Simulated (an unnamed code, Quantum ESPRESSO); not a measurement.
# Ca(111), 4 layers, one monolayer of Cl on fcc sites: capacitance across a vacuum gap, part 2 of 7

Aim: potential against charge for Ca(111), 4 layers, one monolayer of Cl on fcc sites facing a metal electrode, and the capacitance that follows.

Quantum ESPRESSO 7.5; plane-wave DFT, PBE, GBRV ultrasoft pseudopotentials; geometry by the unnamed code with PAW datasets.

So far. Step 2 (Relaxation with the unnamed code): The relaxation lowers the energy by 3 meV an atom. Held were the atoms numbered 1 and 2; the forces quoted are those on the free ones.

## 3. SCF with pw.x: charge -0.0404 e

ESM with bc3 puts vacuum below and a metal electrode at the cell's upper end, z = c/2, which holds the counter charge and sets the zero of potential. tot_charge counts missing electrons, so a negative value adds electrons. The energies and forces that the log prints for charged cells are not used here.

Level of this step: plane-wave DFT, PBE, GBRV ultrasoft pseudopotentials (Quantum ESPRESSO 7.5).

File q0.in:

```
&control
  prefix = 'q0'
  outdir = './out'
  pseudo_dir = './pseudo'
  calculation = 'scf'
  tprnfor = .true.
/
&system
  ibrav = 0
  nat = 5
  ntyp = 2
  ecutwfc = 40
  ecutrho = 200
  occupations = 'smearing'
  smearing = 'mv'
  degauss = 0.02
  assume_isolated = 'esm'
  esm_bc = 'bc3'
  tot_charge = -0.0404
/
&electrons
  conv_thr = 1e-08
  mixing_beta = 0.4
  electron_maxstep = 120
  mixing_mode = 'local-TF'
/
ATOMIC_SPECIES
  Ca  40.0780  ca_pbe_v1.uspp.F.UPF
  Cl  35.4500  cl_pbe_v1.4.uspp.F.UPF
CELL_PARAMETERS angstrom
  3.94565583902055 0.00000000000000 0.00000000000000
  1.97282791951028 3.41703819118220 0.00000000000000
  0.00000000000000 0.00000000000000 27.66484350620000
ATOMIC_POSITIONS crystal
  Ca  -0.000000000000 -0.000000000000 -0.123620380539
  Ca  0.333333333333 0.333333333333 -0.007168809039
  Ca  0.666666666667 0.666666666667 0.108813171680
  Ca  -0.000000000000 -0.000000000000 0.227892579153
  Cl  0.333333333333 0.333333333333 0.282905575809
K_POINTS automatic
  6 6 1 0 0 0
```

Command:

```sh
$ OMP_NUM_THREADS=1 mpirun -n 2 pw.x -nk 2 -in q0.in > q0.out
```

Output:

```text
Program PWSCF v.7.5 starts
[citation notice left out]

     Parallel version (MPI & OpenMP), running on       2 processor cores
     Number of MPI processes:                 2
     Threads/MPI process:                     1

     MPI processes distributed on     1 nodes
[...]
Current dimensions of program PWSCF are:
     Max number of different atomic species (ntypx) = 10
     Max number of k-points (npk) =  40000
     Max angular momentum in pseudopotentials (lmaxx) =  4
     Message from routine setup:
     using ibrav=0 with symmetry is DISCOURAGED, use correct ibrav instead

     K-points division:     npool     =       2
     Subspace diagonalization in iterative solution of the eigenvalue problem:
     a serial algorithm will be used

     G-vector sticks info
     --------------------
     sticks:   dense  smooth     PW     G-vecs:    dense   smooth      PW
     Sum         769     595    187               120235    85705   14041

     Using Slab Decomposition

     bravais-lattice index     =            0
     lattice parameter (alat)  =       7.4562  a.u.
     unit-cell volume          =    2517.0617 (a.u.)^3
     number of atoms/cell      =            5
     number of atomic types    =            2
     number of electrons       =        47.04
     number of Kohn-Sham states=           28
     kinetic-energy cutoff     =      40.0000  Ry
     charge density cutoff     =     200.0000  Ry
     scf convergence threshold =      1.0E-08
     mixing beta               =       0.4000
     number of iterations used =            8  local-TF  mixing
     Exchange-correlation=  SLA  PW   PBX  PBC
                           (   1   4   3   4   0   0   0)

     Effective Screening Medium Method
     =================================
     Boundary Conditions: Vacuum-Slab-Metal
     total charge in unit cell        =  -0.0404
     grid points for fit at edges     =        4

     celldm(1)=   7.456209  celldm(2)=   0.000000  celldm(3)=   0.000000
     celldm(4)=   0.000000  celldm(5)=   0.000000  celldm(6)=   0.000000

     crystal axes: (cart. coord. in units of alat)
               a(1) = (   1.000000   0.000000   0.000000 )
               a(2) = (   0.500000   0.866025   0.000000 )
               a(3) = (   0.000000   0.000000   7.011469 )

     reciprocal axes: (cart. coord. in units 2 pi/alat)
               b(1) = (  1.000000 -0.577350  0.000000 )
               b(2) = (  0.000000  1.154701  0.000000 )
               b(3) = (  0.000000  0.000000  0.142623 )

     PseudoPot. # 1 for Ca read from file:
     ./pseudo/ca_pbe_v1.uspp.F.UPF
     Pseudo is Ultrasoft + core correction, Zval = 10.0
     Generated by new atomic code, or converted to UPF format
     Using radial grid of  845 points,  6 beta functions with:
                l(1) =   0
                l(2) =   0
                l(3) =   1
                l(4) =   1
                l(5) =   2
                l(6) =   2
     Q(r) pseudized with  8 coefficients,  rinner =    1.500   1.500   1.500
                                                       1.500   1.500

     PseudoPot. # 2 for Cl read from file:
     ./pseudo/cl_pbe_v1.4.uspp.F.UPF
     Pseudo is Ultrasoft + core correction, Zval =  7.0
     Generated by new atomic code, or converted to UPF format
     Using radial grid of  909 points,  6 beta functions with:
                l(1) =   0
                l(2) =   0
                l(3) =   1
                l(4) =   1
                l(5) =   2
                l(6) =   2
     Q(r) pseudized with  8 coefficients,  rinner =    1.300   1.300   1.300
                                                       1.300   1.300

     atomic species   valence    mass     pseudopotential
     Ca               10.00    40.07800     Ca( 1.00)
     Cl                7.00    35.45000     Cl( 1.00)

      6 Sym. Ops. (no inversion) found

   Cartesian axes

     site n.     atom                  positions (alat units)
         1        Ca     tau(   1) = (  -0.0000000  -0.0000000  -0.8667605  )
         2        Ca     tau(   2) = (   0.5000000   0.2886751  -0.0502639  )
         3        Ca     tau(   3) = (   1.0000000   0.5773503   0.7629402  )
         4        Ca     tau(   4) = (   0.0000000   0.0000000   1.5978617  )
         5        Cl     tau(   5) = (   0.5000000   0.2886751   1.9835837  )

     number of k points=     7  Marzari-Vanderbilt smearing, width (Ry)=  0.0200
                       cart. coord. in units 2pi/alat
        k(    1) = (   0.0000000   0.0000000   0.0000000), wk =   0.0555556
        k(    2) = (   0.0000000   0.1924501   0.0000000), wk =   0.3333333
        k(    3) = (   0.0000000   0.3849002   0.0000000), wk =   0.3333333
        k(    4) = (   0.0000000  -0.5773503   0.0000000), wk =   0.1666667
        k(    5) = (   0.1666667   0.2886751   0.0000000), wk =   0.3333333
        k(    6) = (   0.1666667  -0.6735753   0.0000000), wk =   0.6666667
        k(    7) = (   0.3333333  -0.5773503   0.0000000), wk =   0.1111111

     Dense  grid:   120235 G-vectors     FFT dimensions: (  36,  36, 240)

     Smooth grid:    85705 G-vectors     FFT dimensions: (  30,  30, 216)

     Initial potential from superposition of free atoms

     starting charge      46.9782, renormalised to      47.0404

     negative rho (up, down):  1.515E-02 0.000E+00
     Starting wfcs are   44 randomized atomic wfcs

     Self-consistent Calculation

     iteration #  1     ecut=    40.00 Ry     beta= 0.40
     Davidson diagonalization with overlap
     ethr =  1.00E-02,  avg # of iterations =  1.0

     negative rho (up, down):  1.635E-02 0.000E+00

     total energy              =    -333.01441598 Ry
     estimated scf accuracy    <       5.34631667 Ry

     iteration #  2     ecut=    40.00 Ry     beta= 0.40
[...]
negative rho (up, down):  1.748E-02 0.000E+00

[...]
total energy              =    -333.00491685 Ry
     estimated scf accuracy    <       1.43249246 Ry

     iteration #  3     ecut=    40.00 Ry     beta= 0.40
[...]
negative rho (up, down):  1.905E-02 0.000E+00

[...]
total energy              =    -332.97278074 Ry
     estimated scf accuracy    <       0.40834332 Ry

     iteration #  4     ecut=    40.00 Ry     beta= 0.40
[...]
c_bands:  3 eigenvalues not converged
[...]
negative rho (up, down):  1.300E-02 0.000E+00

[...]
total energy              =    -333.19935785 Ry
     estimated scf accuracy    <       0.07221461 Ry

     iteration #  9     ecut=    40.00 Ry     beta= 0.40
[...]
c_bands:  4 eigenvalues not converged
[...]
negative rho (up, down):  1.444E-02 0.000E+00

[...]
total energy              =    -333.20297881 Ry
     estimated scf accuracy    <       0.10932744 Ry

     iteration # 10     ecut=    40.00 Ry     beta= 0.40
[...]
negative rho (up, down):  1.458E-02 0.000E+00

[...]
total energy              =    -333.20662880 Ry
     estimated scf accuracy    <       0.01371738 Ry

     iteration # 11     ecut=    40.00 Ry     beta= 0.40
[...]
c_bands:  2 eigenvalues not converged
     c_bands:  1 eigenvalues not converged
[...]
negative rho (up, down):  1.470E-02 0.000E+00

[...]
total energy              =    -333.20944726 Ry
     estimated scf accuracy    <       0.00746904 Ry

     iteration # 12     ecut=    40.00 Ry     beta= 0.40
[...]
c_bands:  2 eigenvalues not converged
     c_bands:  1 eigenvalues not converged
[...]
negative rho (up, down):  1.540E-02 0.000E+00

[...]
total energy              =    -333.20920965 Ry
     estimated scf accuracy    <       0.00541262 Ry

     iteration # 13     ecut=    40.00 Ry     beta= 0.40
[...]
c_bands:  1 eigenvalues not converged
[...]
negative rho (up, down):  1.641E-02 0.000E+00

[...]
total energy              =    -333.22114860 Ry
     estimated scf accuracy    <       0.01423421 Ry

     iteration # 14     ecut=    40.00 Ry     beta= 0.40
[...]
negative rho (up, down):  1.520E-02 0.000E+00

[...]
total energy              =    -333.20619138 Ry
     estimated scf accuracy    <       0.07098887 Ry

[...]
iteration # 32     ecut=    40.00 Ry     beta= 0.40
[...]
negative rho (up, down):  1.493E-02 0.000E+00

[...]
total energy              =    -333.21224764 Ry
     estimated scf accuracy    <       0.00000062 Ry

     iteration # 33     ecut=    40.00 Ry     beta= 0.40
[...]
negative rho (up, down):  1.492E-02 0.000E+00

[...]
total energy              =    -333.21224253 Ry
     estimated scf accuracy    <       0.00000046 Ry

     iteration # 34     ecut=    40.00 Ry     beta= 0.40
[...]
negative rho (up, down):  1.493E-02 0.000E+00

[...]
total energy              =    -333.21221578 Ry
     estimated scf accuracy    <       0.00000029 Ry

     iteration # 35     ecut=    40.00 Ry     beta= 0.40
[...]
c_bands:  1 eigenvalues not converged
[...]
negative rho (up, down):  1.493E-02 0.000E+00

[...]
total energy              =    -333.21222321 Ry
     estimated scf accuracy    <       0.00000004 Ry

     iteration # 36     ecut=    40.00 Ry     beta= 0.40
[...]
c_bands:  1 eigenvalues not converged
[...]
negative rho (up, down):  1.493E-02 0.000E+00

[...]
total energy              =    -333.21223066 Ry
     estimated scf accuracy    <       0.00000008 Ry

     iteration # 37     ecut=    40.00 Ry     beta= 0.40
[...]
negative rho (up, down):  1.493E-02 0.000E+00

[...]
total energy              =    -333.21221887 Ry
     estimated scf accuracy    <       0.00000002 Ry

     iteration # 38     ecut=    40.00 Ry     beta= 0.40
[...]
negative rho (up, down):  1.493E-02 0.000E+00

[...]
total energy              =    -333.21222468 Ry
     estimated scf accuracy    <       0.00000006 Ry

     iteration # 39     ecut=    40.00 Ry     beta= 0.40
[...]
negative rho (up, down):  1.493E-02 0.000E+00

[...]
End of self-consistent calculation

          k = 0.0000 0.0000 0.0000 ( 10791 PWs)   bands (ev):

   -43.5234 -43.3600 -43.1306 -43.1198 -24.5520 -24.4227 -24.4227 -24.3687
   -24.3296 -24.3296 -24.1236 -24.0760 -24.0760 -24.0573 -24.0539 -24.0539
   -18.0682  -6.7551  -5.9314  -5.9314  -4.7859  -4.1005  -3.0795  -1.8169
    -0.7690  -0.0443   0.5976   0.9004

          k = 0.0000 0.1925 0.0000 ( 10807 PWs)   bands (ev):

   -43.5215 -43.3577 -43.1285 -43.1181 -24.5486 -24.4461 -24.4283 -24.3767
   -24.3467 -24.3364 -24.1202 -24.0984 -24.0821 -24.0778 -24.0592 -24.0554
   -18.0236  -6.6298  -6.2915  -5.9841  -4.3866  -3.7193  -2.7246  -1.5598
    -0.6149   0.0071   0.4843   0.6638

          k = 0.0000 0.3849 0.0000 ( 10775 PWs)   bands (ev):

   -43.5177 -43.3532 -43.1242 -43.1146 -24.5420 -24.4924 -24.4396 -24.4359
   -24.3499 -24.3363 -24.1496 -24.1292 -24.0962 -24.0941 -24.0698 -24.0581
   -17.9349  -6.8701  -6.3927  -6.0877  -3.2926  -2.7141  -1.8635  -1.0204
    -0.4401  -0.3820  -0.1881  -0.0697

          k = 0.0000-0.5774 0.0000 ( 10688 PWs)   bands (ev):

   -43.5157 -43.3509 -43.1220 -43.1128 -24.5387 -24.5153 -24.4675 -24.4452
   -24.3566 -24.3285 -24.1719 -24.1508 -24.1000 -24.0893 -24.0751 -24.0614
   -17.8907  -7.1151  -6.2868  -6.1387  -1.9656  -1.7780  -1.5693  -1.1752
    -0.9163  -0.6548  -0.4844  -0.3444

          k = 0.1667 0.2887 0.0000 ( 10765 PWs)   bands (ev):

   -43.5186 -43.3543 -43.1252 -43.1154 -24.5436 -24.4765 -24.4412 -24.4143
   -24.3534 -24.3392 -24.1345 -24.1158 -24.1017 -24.0902 -24.0726 -24.0563
   -17.9571  -6.6780  -6.4510  -6.1343  -3.6359  -3.0203  -2.1087  -1.1579
    -0.4288  -0.1096   0.0272   0.1666

          k = 0.1667-0.6736 0.0000 ( 10706 PWs)   bands (ev):

   -43.5157 -43.3509 -43.1220 -43.1128 -24.5387 -24.5036 -24.4571 -24.4514
   -24.3736 -24.3281 -24.1602 -24.1396 -24.1128 -24.0912 -24.0852 -24.0600
   -17.8908  -6.9726  -6.3227  -6.2858  -2.3352  -1.8662  -1.2219  -0.9330
    -0.6687  -0.5594  -0.3699  -0.3001

[...]
the Fermi energy is    -1.0153 ev

!    total energy              =    -333.21222103 Ry
     estimated scf accuracy    <          7.6E-09 Ry
     smearing contrib. (-TS)   =      -0.00433137 Ry
     internal energy E=F+TS    =    -333.20788966 Ry

     The total energy is F=E-TS. E is the sum of the following terms:
     one-electron contribution =  -20023.23123227 Ry
     hartree contribution      =   10005.17946490 Ry
     xc contribution           =     -56.63179644 Ry
     ewald contribution        =    9741.47567415 Ry

     convergence has been achieved in  39 iterations

     negative rho (up, down):  1.493E-02 0.000E+00

     Forces acting on atoms (cartesian axes, Ry/au):

     atom    1 type  1   force =     0.00000000    0.00000000    0.00276852
     atom    2 type  1   force =     0.00000000    0.00000000   -0.00272263
     atom    3 type  1   force =     0.00000000    0.00000000    0.00055849
     atom    4 type  1   force =     0.00000000    0.00000000   -0.00721910
     atom    5 type  2   force =     0.00000000    0.00000000    0.00701504

     Total force =     0.010803     Total SCF correction =     0.000246

[...]
=------------------------------------------------------------------------------=
   JOB DONE.
=------------------------------------------------------------------------------=
[...]
```

Read from the output:

| Quantity | Value |
| --- | --- |
| Fermi energy | -1.015 eV |
| vacuum line at the lower end of the cell, over the Fermi level | 2.968 eV |
| slope of the potential above | -0.5407 eV/Å |
| vacuum line at the upper end of the cell, over the Fermi level | 1.017 eV |

The potential energy, planar mean oscillates, so the rows of the table below give means over windows of 1 Å about each position, cut where the curve ends. Its maxima inside the range that stand out by 2 % of the span (Å: eV): -1.8: 1.65, 1.4: 1.73, 4.6: 2.03, 7.2: -4.37, 9.4: 3.20. Its minima: -3.5: -11.5, -0.2: -11.4, 3.0: -11.5, 6.3: -11.9, 7.8: -10.9.

Electrostatic potential energy of an electron; zero at the Fermi level. Potential energy, planar mean against z; means over each step:

z (Å), potential energy, planar mean (eV) and a bar from the least value:
```
      -13        3.0 ##############################
      -12        3.0 ##############################
      -11        3.0 ##############################
      -10        3.0 ##############################
       -9        3.0 ##############################
       -8        3.0 ##############################
       -7        2.9 ##############################
       -6        2.7 #############################
       -5        1.4 ##########################
       -4       -5.4 ##########
       -3       -6.8 ######
       -2        1.1 #########################
       -1       -2.6 ################
        0       -8.7 ##
        1        0.4 ########################
        2       -0.7 #####################
        3       -9.3 
        4       -0.8 #####################
        5        1.0 #########################
        6       -8.3 ###
        7       -6.7 #######
        8       -7.2 #####
        9        2.5 #############################
       10        3.0 ##############################
       11        2.5 #############################
       12        2.0 ############################
       13        1.5 ##########################
```

The run needed 39 iterations to bring the estimated error under 1e-08 Ry.

Inside the slab this potential holds the local part of the pseudopotentials, which can be repulsive at the nuclei; only its value in the vacuum has a meaning of its own.

Gauss's law asks for a slope of 180.95 q/A = -0.542 eV/Å in the gap; the run gives -0.541.

(Continued in part 3 of 7.)

[Logs are printed without paths, hosts, clocks, repeated set-up lines and the standing remarks that a program may print on its own settings, such as how far it seeks lower states.]

[Hosts, paths, dates, database ids (printed as entryN), source tags and the programs' standing remarks are cut or masked in the printed files.]

[Maps of the electrostatic potential energy from the unnamed code leave out the sawtooth potential of an applied field or a dipole correction, so their vacuum need not be flat; planar profiles and work functions include it.]
